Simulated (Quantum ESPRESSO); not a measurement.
# Band extrema and thermoelectric coefficients of Si (6H polytype, cell built by hand)

Wanted: the gap, valleys, effective masses and constant-relaxation-time transport of Si (6H polytype, cell built by hand).

Program: Quantum ESPRESSO 7.5. Level of theory: DFT PBEsol, scalar-relativistic, plane waves, GBRV ultrasoft pseudopotentials. Results are calculated unless marked as measured.

Report form: the programs' logs are mostly left out.

This is not the structure that Si takes at ambient pressure and room temperature (diamond type); it is a model or a phase of other conditions.

## Step 1: Starting point

The structure is hexagonal, space group P6_3/mmc (No. 194). The conventional cell has a = 3.840 Å, b = 3.840 Å, c = 18.812 Å, α = 90.00°, β = 90.00°, γ = 120.00°. Nearest to Si lie 4 Si at 2.35 Å. Si has 4 Si at 2.35 Å nearest. Nearest to Si lie 4 Si at 2.35 Å.

## Step 2: A first look on a coarse mesh

A coarse mesh with broad smearing shows cheaply whether there is a gap and how far the cell is from rest. The later settings follow from it.

Contents of probe.in:

```
 &control
    calculation='scf',
    prefix='x',
    outdir='./tmp',
    pseudo_dir='./pseudo',
    tprnfor=.true.,
    tstress=.true.,
    verbosity='high',
 /
 &system
    ibrav=0,
    nat=12,
    ntyp=1,
    ecutwfc=40.0,
    ecutrho=240.0,
    occupations='smearing',
    smearing='gaussian',
    degauss=0.01,
 /
 &electrons
    conv_thr=1.0d-07,
    mixing_beta=0.7,
    electron_maxstep=100,
 /
ATOMIC_SPECIES
 Si     28.0850  Si.upf
CELL_PARAMETERS angstrom
     3.840000000    0.000000000    0.000000000
    -1.920000000    3.325538000    0.000000000
     0.000000000    0.000000000   18.812081000
ATOMIC_POSITIONS crystal
 Si     0.000000000   0.000000000   0.687500000
 Si     0.333333000   0.666667000   0.854167000
 Si     0.666667000   0.333333000   0.020833000
 Si     0.000000000   0.000000000   0.187500000
 Si     0.666667000   0.333333000   0.354167000
 Si     0.333333000   0.666667000   0.520833000
 Si     0.000000000   0.000000000   0.812500000
 Si     0.333333000   0.666667000   0.979167000
 Si     0.666667000   0.333333000   0.145833000
 Si     0.000000000   0.000000000   0.312500000
 Si     0.666667000   0.333333000   0.479167000
 Si     0.333333000   0.666667000   0.645833000
K_POINTS automatic
 6 6 1 0 0 0
```

The run is started by

```
$ OMP_NUM_THREADS=1 mpirun -n 4 pw.x -nk 4 -in probe.in > probe.out
```

The job ended after 16 s (4 MPI ranks of Arm Neoverse V1, shared host; peak memory 0.2 GiB; 64 s of CPU time).

A gap read on the k-mesh alone can miss the band edges.

This step gave:

```yaml
free_energy: -1560.7363 eV
energy_per_atom: -130.0613 eV
volume_per_atom: 20.02 Å³
pressure: 0.01900 GPa
gap_on_the_ground_state_mesh: 0.4493 eV
```

Force by atom:

| atom | x (eV/Å) | y (eV/Å) | z (eV/Å) | size |
| --- | --- | --- | --- | --- |
| Si1 | 0.000 | 0.000 | -0.148 | 0.148 |
| Si2 | 0.000 | 0.000 | 0.051 | 0.051 |
| Si3 | 0.000 | 0.000 | 0.003 | 0.003 |
| Si4 | 0.000 | 0.000 | -0.148 | 0.148 |
| Si5 | 0.000 | 0.000 | 0.051 | 0.051 |
| Si6 | 0.000 | 0.000 | 0.003 | 0.003 |
| Si7 | 0.000 | 0.000 | 0.148 | 0.148 |
| Si8 | 0.000 | 0.000 | -0.003 | 0.003 |
| Si9 | 0.000 | 0.000 | -0.051 | 0.051 |
| Si10 | 0.000 | 0.000 | 0.148 | 0.148 |
| Si11 | 0.000 | 0.000 | -0.003 | 0.003 |
| Si12 | 0.000 | 0.000 | -0.051 | 0.051 |

The cell starts near rest (0.0 GPa), and the mesh shows a gap of 0.45 eV.

## Step 3: Relaxing the structure

Gaps and masses hang on the geometry, which is therefore relaxed at this level first.

relax.in, as its differences from probe.in of step 2:

```diff
@@ -1,3 +1,3 @@
  &control
-    calculation='scf',
+    calculation='vc-relax',
     prefix='x',
@@ -7,3 +7,5 @@
     tstress=.true.,
-    verbosity='high',
+    forc_conv_thr=2.0d-05,
+    etot_conv_thr=1.0d-07,
+    nstep=40,
  /
@@ -15,10 +17,14 @@
     ecutrho=240.0,
-    occupations='smearing',
-    smearing='gaussian',
-    degauss=0.01,
+    occupations='fixed',
+    nbnd=26,
  /
  &electrons
-    conv_thr=1.0d-07,
+    conv_thr=1.0d-11,
     mixing_beta=0.7,
     electron_maxstep=100,
+ /
+ &ions
+ /
+ &cell
+    press_conv_thr=0.1,
  /
@@ -44,2 +50,2 @@
 K_POINTS automatic
- 6 6 1 0 0 0
+ 9 9 2 0 0 0
```

The run is started by

```
$ OMP_NUM_THREADS=1 mpirun -n 4 pw.x -nk 4 -in relax.in > relax.out
```

It took 6.4 min on 4 MPI ranks; peak memory 0.23 GiB; 26 min of CPU time.

The steps of the relaxation:

```csv
step,energy less that of the first step (eV),largest force (eV/Å),volume (Å³)
1,0.0000,0.1323,240.23
2,-0.0020,0.0623,240.21
3,-0.0033,0.0492,240.17
4,-0.0035,0.0299,240.16
5,-0.0037,0.0123,240.17
6,-0.0037,0.0074,240.17
7,-0.0037,0.0021,240.17
8,-0.0037,0.0010,240.17
9,-0.0037,0.0006,240.17
10,-0.0037,0.0005,240.17
11,-0.0037,0.0005,240.17
```

| conventional cell, symmetrised | before | after | change |
| --- | --- | --- | --- |
| a (Å) | 3.840 | 3.835 | -0.1 % |
| b (Å) | 3.840 | 3.835 | -0.1 % |
| c (Å) | 18.812 | 18.857 | +0.2 % |
| volume (Å³/atom) | 20.02 | 20.01 | -0.0 % |

This step gave:

```yaml
free_energy: -1560.8275 eV
energy_per_atom: -130.0690 eV
volume_per_atom: 20.01 Å³
pressure: 0 GPa
gap_on_the_ground_state_mesh: 0.4649 eV
```

The relaxation ends with a largest force of 4.6e-4 eV/Å.

## Step 4: Ground state

The self-consistent density of the unstrained cell, on which its band runs build.

Contents of scf.in:

```
 &control
    calculation='scf',
    prefix='x',
    outdir='./tmp',
    pseudo_dir='./pseudo',
    tprnfor=.true.,
    tstress=.true.,
 /
 &system
    ibrav=0,
    nat=12,
    ntyp=1,
    ecutwfc=40.0,
    ecutrho=240.0,
    occupations='fixed',
    nbnd=26,
 /
 &electrons
    conv_thr=1.0d-12,
    mixing_beta=0.7,
    electron_maxstep=100,
 /
ATOMIC_SPECIES
 Si     28.0850  Si.upf
CELL_PARAMETERS angstrom
     3.834985498    0.000000000    0.000000000
    -1.917492749    3.321194864    0.000000000
     0.000000000    0.000000000   18.856666683
ATOMIC_POSITIONS crystal
 Si     0.000000000   0.000000000   0.687181214
 Si     0.333333333   0.666666667   0.854600798
 Si     0.666666667   0.333333333   0.020801459
 Si     0.000000000   0.000000000   0.187181214
 Si     0.666666667   0.333333333   0.354600798
 Si     0.333333333   0.666666667   0.520801459
 Si     0.000000000   0.000000000   0.812818786
 Si     0.333333333   0.666666667   0.979198541
 Si     0.666666667   0.333333333   0.145399202
 Si     0.000000000   0.000000000   0.312818786
 Si     0.666666667   0.333333333   0.479198541
 Si     0.333333333   0.666666667   0.645399202
K_POINTS automatic
 9 9 2 0 0 0
```

The run is started by

```
$ OMP_NUM_THREADS=1 mpirun -n 4 pw.x -nk 4 -in scf.in > scf.out
```

Wall time 53 s (4 MPI ranks); peak memory 0.21 GiB.

At this level the gap is 0.46 eV on the k-mesh of the self-consistent run, which can miss the band edges.

## Step 5: Bands over the whole zone

Transport needs the bands over the whole zone. They are solved at fixed density on 18×18×4 points, with empty bands.

nscf.in, as its differences from scf.in of step 4:

```diff
@@ -1,3 +1,4 @@
  &control
-    calculation='scf',
+  verbosity = 'high'
+    calculation='nscf',
     prefix='x',
@@ -5,6 +6,5 @@
     pseudo_dir='./pseudo',
-    tprnfor=.true.,
-    tstress=.true.,
  /
  &system
+  nbnd = 42
     ibrav=0,
@@ -15,5 +15,6 @@
     occupations='fixed',
-    nbnd=26,
  /
  &electrons
+  diago_full_acc = .true.
+  diago_thr_init = 1.0d-9
     conv_thr=1.0d-12,
@@ -42,2 +43,2 @@
 K_POINTS automatic
- 9 9 2 0 0 0
+ 18 18 4 0 0 0
```

The run is started by

```
$ OMP_NUM_THREADS=1 mpirun -n 4 pw.x -nk 4 -in nscf.in > nscf.out
```

Elapsed: 3.1 min, on 4 MPI ranks; peak memory 0.15 GiB.

Numbers from this step:

| Quantity | Value |
| --- | --- |
| gap on the band mesh | 0.4649 eV |

## Step 6: Bands along a path

Eigenvalues along a path through the zone show the dispersion between the points of the mesh.

A path through the symmetry points, for the eye.

bands.in, as its differences from nscf.in of step 5:

```diff
@@ -2,3 +2,3 @@
   verbosity = 'high'
-    calculation='nscf',
+    calculation='bands',
     prefix='x',
@@ -42,3 +42,12 @@
  Si     0.333333333   0.666666667   0.645399202
-K_POINTS automatic
- 18 18 4 0 0 0
+K_POINTS crystal
+ 75
+   0.000000000  0.000000000  0.000000000 1
+   0.062500000  0.000000000  0.000000000 1
+   0.125000000  0.000000000  0.000000000 1
+   0.187500000  0.000000000  0.000000000 1
+   0.250000000  0.000000000  0.000000000 1
+   0.312500000  0.000000000  0.000000000 1
+   0.375000000  0.000000000  0.000000000 1
+   0.437500000  0.000000000  0.000000000 1
+      [... 67 more points cut here ...]
```

The run is started by

```
$ OMP_NUM_THREADS=1 mpirun -n 4 pw.x -nk 4 -in bands.in > bands.out
```

Wall time 2.2 min (4 MPI ranks); peak memory 0.15 GiB; 8.7 min of CPU time.

Electronic bands along the path, in eV, zero at the Fermi or highest occupied level of the dense run; v1 is the highest filled band, c1 the lowest empty one:

```
    point     v4     v3     v2     v1    c1    c2    c3    c4
        Γ  -0.42  -0.11   0.00   0.00  1.28  1.45  1.69  2.17
  halfway  -1.30  -1.29  -0.99  -0.74  0.94  1.31  1.40  1.97
        M  -1.87  -1.86  -1.79  -1.28  0.47  0.83  0.89  1.16
  halfway  -2.40  -2.20  -2.06  -1.90  1.10  1.65  2.24  2.43
        K  -2.87  -2.21  -2.13  -2.13  1.34  1.34  1.35  3.17
  halfway  -1.88  -1.86  -1.55  -0.95  1.75  2.19  2.40  2.78
        Γ  -0.42  -0.11   0.00   0.00  1.28  1.45  1.69  2.17
  halfway  -0.30  -0.30  -0.04  -0.04  1.30  1.41  1.76  2.07
        A  -0.15  -0.15  -0.15  -0.15  1.34  1.34  1.91  1.91
  halfway  -1.23  -1.23  -0.91  -0.91  1.11  1.11  1.68  1.68
        L  -1.85  -1.85  -1.46  -1.46  0.56  0.56  0.93  0.93
  halfway  -2.56  -2.56  -1.80  -1.80  1.34  1.34  2.09  2.09
        H  -2.53  -2.53  -2.28  -2.28  1.75  1.75  1.93  1.93
  halfway  -2.00  -2.00  -1.07  -1.07  2.07  2.07  2.29  2.29
        A  -0.15  -0.15  -0.15  -0.15  1.34  1.34  1.91  1.91
jump to L  -1.85  -1.85  -1.46  -1.46  0.56  0.56  0.93  0.93
  halfway  -2.08  -1.77  -1.65  -1.33  0.49  0.69  0.91  1.13
        M  -1.87  -1.86  -1.79  -1.28  0.47  0.83  0.89  1.16
jump to H  -2.53  -2.53  -2.28  -2.28  1.75  1.75  1.93  1.93
  halfway  -2.76  -2.30  -2.20  -2.20  1.49  1.49  1.51  2.54
        K  -2.87  -2.21  -2.13  -2.13  1.34  1.34  1.35  3.17
```

The path shows an indirect gap of 0.47 eV (valence top at Γ, conduction bottom between Γ and M). The least direct gap is 1.28 eV.

## Step 7: Locating the extrema

An extremum need not lie on a mesh point. Small steps around each candidate give slope and curvature, and a Newton step moves towards the true extremum.

bands.in: that of step 6 with these lines changed.

```diff
@@ -43,11 +43,21 @@
 K_POINTS crystal
- 75
-   0.000000000  0.000000000  0.000000000 1
-   0.062500000  0.000000000  0.000000000 1
-   0.125000000  0.000000000  0.000000000 1
-   0.187500000  0.000000000  0.000000000 1
-   0.250000000  0.000000000  0.000000000 1
-   0.312500000  0.000000000  0.000000000 1
-   0.375000000  0.000000000  0.000000000 1
-   0.437500000  0.000000000  0.000000000 1
-      [... 67 more points cut here ...]
+ 19
+   0.000000000  0.444444444  0.000000000 1
+   0.025421947  0.431733471  0.000000000 1
+   0.000000000  0.466460497  0.000000000 1
+   0.000000000  0.444444444  0.125000000 1
+   0.017976031  0.451024129  0.000000000 1
+   0.017976031  0.419888729  0.000000000 1
+   0.017976031  0.435456429  0.088388348 1
+   0.017976031  0.435456429 -0.088388348 1
+   0.000000000  0.460012144  0.088388348 1
+   0.000000000  0.460012144 -0.088388348 1
+  -0.025421947  0.457155418  0.000000000 1
+   0.000000000  0.422428392  0.000000000 1
+   0.000000000  0.444444444 -0.125000000 1
+  -0.017976031  0.437864760  0.000000000 1
+  -0.017976031  0.469000160  0.000000000 1
+  -0.017976031  0.453432460 -0.088388348 1
+  -0.017976031  0.453432460  0.088388348 1
+   0.000000000  0.428876745 -0.088388348 1
+   0.000000000  0.428876745  0.088388348 1
```

It took 31 s on 4 MPI ranks; peak memory 0.15 GiB.

## Step 8: Search between mesh points

Contents of bands.in:

```
 &control
  verbosity = 'high'
    calculation='bands',
    prefix='x',
    outdir='./tmp',
    pseudo_dir='./pseudo',
 /
 &system
  nbnd = 42
    ibrav=0,
    nat=12,
    ntyp=1,
    ecutwfc=40.0,
    ecutrho=240.0,
    occupations='fixed',
 /
 &electrons
  diago_full_acc = .true.
  diago_thr_init = 1.0d-9
    conv_thr=1.0d-12,
    mixing_beta=0.7,
    electron_maxstep=100,
 /
ATOMIC_SPECIES
 Si     28.0850  Si.upf
CELL_PARAMETERS angstrom
     3.834985498    0.000000000    0.000000000
    -1.917492749    3.321194864    0.000000000
     0.000000000    0.000000000   18.856666683
ATOMIC_POSITIONS crystal
 Si     0.000000000   0.000000000   0.687181214
 Si     0.333333333   0.666666667   0.854600798
 Si     0.666666667   0.333333333   0.020801459
 Si     0.000000000   0.000000000   0.187181214
 Si     0.666666667   0.333333333   0.354600798
 Si     0.333333333   0.666666667   0.520801459
 Si     0.000000000   0.000000000   0.812818786
 Si     0.333333333   0.666666667   0.979198541
 Si     0.666666667   0.333333333   0.145399202
 Si     0.000000000   0.000000000   0.312818786
 Si     0.666666667   0.333333333   0.479198541
 Si     0.333333333   0.666666667   0.645399202
K_POINTS crystal
 19
   0.000000000  0.435855255  0.000000000 1
   0.008473982  0.431618264  0.000000000 1
   0.000000000  0.443193939  0.000000000 1
   0.000000000  0.435855255  0.041666667 1
   0.005992010  0.438048483  0.000000000 1
   0.005992010  0.427670017  0.000000000 1
   0.005992010  0.432859250  0.029462783 1
   0.005992010  0.432859250 -0.029462783 1
   0.000000000  0.441044489  0.029462783 1
   0.000000000  0.441044489 -0.029462783 1
  -0.008473982  0.440092246  0.000000000 1
   0.000000000  0.428516571  0.000000000 1
   0.000000000  0.435855255 -0.041666667 1
  -0.005992010  0.433662027  0.000000000 1
  -0.005992010  0.444040494  0.000000000 1
  -0.005992010  0.438851260 -0.029462783 1
  -0.005992010  0.438851260  0.029462783 1
   0.000000000  0.430666022 -0.029462783 1
   0.000000000  0.430666022  0.029462783 1
```

The job ended after 33 s (4 MPI ranks; peak memory 0.15 GiB; 2.2 min of CPU time).

## Step 9: Effective masses

The curvature is taken from levels at small steps around each extremum, in 13 directions and at two step lengths.

Contents of bands.in:

```
 &control
  verbosity = 'high'
    calculation='bands',
    prefix='x',
    outdir='./tmp',
    pseudo_dir='./pseudo',
 /
 &system
  nbnd = 42
    ibrav=0,
    nat=12,
    ntyp=1,
    ecutwfc=40.0,
    ecutrho=240.0,
    occupations='fixed',
 /
 &electrons
  diago_full_acc = .true.
  diago_thr_init = 1.0d-9
    conv_thr=1.0d-12,
    mixing_beta=0.7,
    electron_maxstep=100,
 /
ATOMIC_SPECIES
 Si     28.0850  Si.upf
CELL_PARAMETERS angstrom
     3.834985498    0.000000000    0.000000000
    -1.917492749    3.321194864    0.000000000
     0.000000000    0.000000000   18.856666683
ATOMIC_POSITIONS crystal
 Si     0.000000000   0.000000000   0.687181214
 Si     0.333333333   0.666666667   0.854600798
 Si     0.666666667   0.333333333   0.020801459
 Si     0.000000000   0.000000000   0.187181214
 Si     0.666666667   0.333333333   0.354600798
 Si     0.333333333   0.666666667   0.520801459
 Si     0.000000000   0.000000000   0.812818786
 Si     0.333333333   0.666666667   0.979198541
 Si     0.666666667   0.333333333   0.145399202
 Si     0.000000000   0.000000000   0.312818786
 Si     0.666666667   0.333333333   0.479198541
 Si     0.333333333   0.666666667   0.645399202
K_POINTS crystal
 159
   0.000000000  0.436976649  0.000000000 1
   0.024414276  0.424769511  0.000000000 1
   0.000000000  0.458120032  0.000000000 1
   0.000000000  0.436976649  0.120045269 1
   0.017263500  0.443295528  0.000000000 1
   0.017263500  0.413394269  0.000000000 1
   0.017263500  0.428344899  0.084884823 1
   0.017263500  0.428344899 -0.084884823 1
      [... 151 more points cut here ...]
```

Elapsed: 4.3 min, on 4 MPI ranks; peak memory 0.15 GiB.

Numbers from this step:

```yaml
gap: 0.4648 eV
least_direct_gap_at_the_extrema: 1.282 eV
```

Principal masses from central differences at 0.008 and 0.03 1/Å; none where several bands meet, where no mass tensor could be fitted or where the gap at the point is too small for a parabola; 0.04 and 0.08 1/Å away from Γ, extrapolated to zero step, since the plane-wave count jumps with k. Band extrema:

```
      band     point  k1     k2  k3  valleys in the zone  degeneracy  E - E_VBM (eV)  direct gap there (eV)  m1 (m_e)  m2 (m_e)  m3 (m_e)  DOS mass of one valley (m_e)  conductivity mass (m_e)  non-parabolicity (1/eV)
conduction  Γ-M 0.87   0  0.437   0                    6           1          0.4648                  1.711     0.118      1.58      3.81                         0.891                    0.319                        -
conduction         Γ   0      0   0                    1           1           1.282                  1.282     0.122     0.122      1.67                         0.292                    0.176                        -
   valence         Γ   0      0   0                    1           2               0                  1.282         -         -         -                             -                        -                        -
```

Cartesian directions of the cell. Directional masses, by row:

```
      band     point  branch from the edge  offset from the edge (eV)  m along 100 (m_e)  m along 010 (m_e)  m along 001 (m_e)  m along 110 (m_e)  m along 101 (m_e)  m along 011 (m_e)  m along 111 (m_e)
conduction  Γ-M 0.87                     1                          0              0.118               3.82               1.58              0.228              0.219               2.22               0.32
conduction         Γ                     1                          0              0.122              0.122               1.68              0.122              0.227              0.227              0.176
   valence         Γ                     1                          0              0.818              0.854              0.634              0.836               0.72              0.727              0.758
   valence         Γ                     2                          0               0.13              0.129              0.634              0.129              0.215              0.215              0.176
   valence         Γ                     3                     0.1087              0.699              0.699             0.0932              0.699              0.164              0.164               0.22
```

The band alignment (eV, zero at the valence-band maximum):

```
                     energy (eV)
conduction Γ-M 0.87         0.47
       conduction Γ         1.28
          valence Γ         0.00
          valence Γ         0.00
          valence Γ        -0.11
```

The refined gap is 0.465 eV, within a few meV of the value on the ground-state mesh.

(Continued in part 2 of 2.)

[Launcher and loader lines and one remark on files are left out of these logs.]

[Logs are printed without paths, hosts, clocks, repeated set-up lines and the standing remarks that a program may print on its own settings, such as how far it seeks lower states.]

[Hosts, paths, dates, database ids (printed as entryN), source tags and the programs' standing remarks are cut or masked in the printed files.]
